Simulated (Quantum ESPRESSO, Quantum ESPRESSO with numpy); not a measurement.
Computed results, one entry a study.

```xyz
5
Lattice="4.863 0.000 0.000 0.000 4.863 0.000 0.000 0.000 4.863" Properties=species:S:1:pos:R:3 pbc="T T T" subject="KZnCl3 (invented, perovskite type): polar coupling, polarons and model mobilities" method="DFT PBEsol, scalar-relativistic, plane waves, GBRV ultrasoft pseudopotentials" program="Quantum ESPRESSO 7.5 and Quantum ESPRESSO with numpy post-processing" settings_of_one_run="cutoff 45 Ry, 6×6×6 k-mesh, fixed occupations, acoustic sum rule “simple”, q direction (1, 0, 0)" notes="The structure was built from a prototype and need not be the compound’s stable phase. The continuum model cannot tell whether a carrier traps itself on a few atoms, as holes do in many halides and oxides. Two models stand side by side: the polaron model dresses the carrier and counts polar modes alone, while the relaxation-time model keeps the bare mass and adds acoustic and impurity scattering, so their mobilities need not agree. Hellwarth’s formula also reads low where kT is well under the phonon energy, by about 3kT/2ħω. These are closed-form models on parabolic, isotropic bands, good for trends. They leave out intervalley, optical deformation and piezoelectric scattering, so where polar coupling is weak the mobilities can be several times too high, for holes up to ten times. Semilocal functionals usually give gaps that are too small, and light masses that are too light along with them. The structure was built on a prototype and is not known to exist; its stability against other structures was not tested. Without spin–orbit coupling the valence top is threefold; the coupling would split off one band and change the heavy-hole masses." electron_polaron="α = 2.49, binding 71.5 meV, Hellwarth mobility (polar modes) 41.3 cm²/Vs at 300 K" hole_polaron="α = 11, binding 435 meV, Hellwarth mobility (polar modes) 0.137 cm²/Vs at 300 K" electron_mobility_model_300_k_1e17_cm_minus3="73.4 cm²/Vs" electron_hydrogenic_level="4.47 meV, effective-mass donor or acceptor, conductivity mass and static constant" electron_bohr_radius="61.5 Å"
K     0.000    0.000    0.000
Zn    2.432    2.432    2.432
Cl    2.432    2.432    0.000
Cl    2.432    0.000    2.432
Cl    0.000    2.432    2.432
```

Measured cost of this study's runs, whether or not they are used above (PBEsol, KZnCl3, 5 atoms, cutoff 45 Ry), on shared hosts:

| program | run | k-mesh | dense mesh | hardware | runs | wall time |
| --- | --- | --- | --- | --- | --- | --- |
| Quantum ESPRESSO's pw.x | SCF | 4×4×4 | – | 4 MPI ranks of Intel Xeon Platinum 8488C (Sapphire Rapids) | 7 | 12 to 18 s each |
| Quantum ESPRESSO's pw.x | cell relaxation | 6×6×6 | – | 4 MPI ranks of Intel Xeon Platinum 8488C (Sapphire Rapids) | 1 | 2.2 min |
| Quantum ESPRESSO's pw.x | SCF | 6×6×6 | – | 4 MPI ranks of Intel Xeon Platinum 8488C (Sapphire Rapids) | 1 | 19 s |
| Quantum ESPRESSO's pw.x | states at fixed density | 10×10×10 | 10×10×10 | 4 MPI ranks of Intel Xeon Platinum 8488C (Sapphire Rapids) | 1 | 29 s |
| Quantum ESPRESSO's pw.x | bands at fixed density | – | – | 4 MPI ranks of Intel Xeon Platinum 8488C (Sapphire Rapids) | 8 | 3.1 to 54 s each |
| Quantum ESPRESSO's ph.x | phonons by linear response | 6×6×6 | – | 4 MPI ranks of Intel Xeon Platinum 8488C (Sapphire Rapids) | 1 | 11 min |
| Quantum ESPRESSO's dynmat.x | zone-centre modes, IR and Raman | 6×6×6 | – | 1 thread of Intel Xeon Platinum 8488C (Sapphire Rapids) | 2 | 0.57 to 0.59 s each |

Each time is that of one step. Some steps read the files of earlier runs, which need not all be listed here.

[Launcher and loader lines and one remark on files are left out of these logs.]

[Logs are printed without paths, hosts, clocks, repeated set-up lines and the standing remarks that a program may print on its own settings, such as how far it seeks lower states.]

[Hosts, paths, dates, database ids (printed as entryN), source tags and the programs' standing remarks are cut or masked in the printed files.]
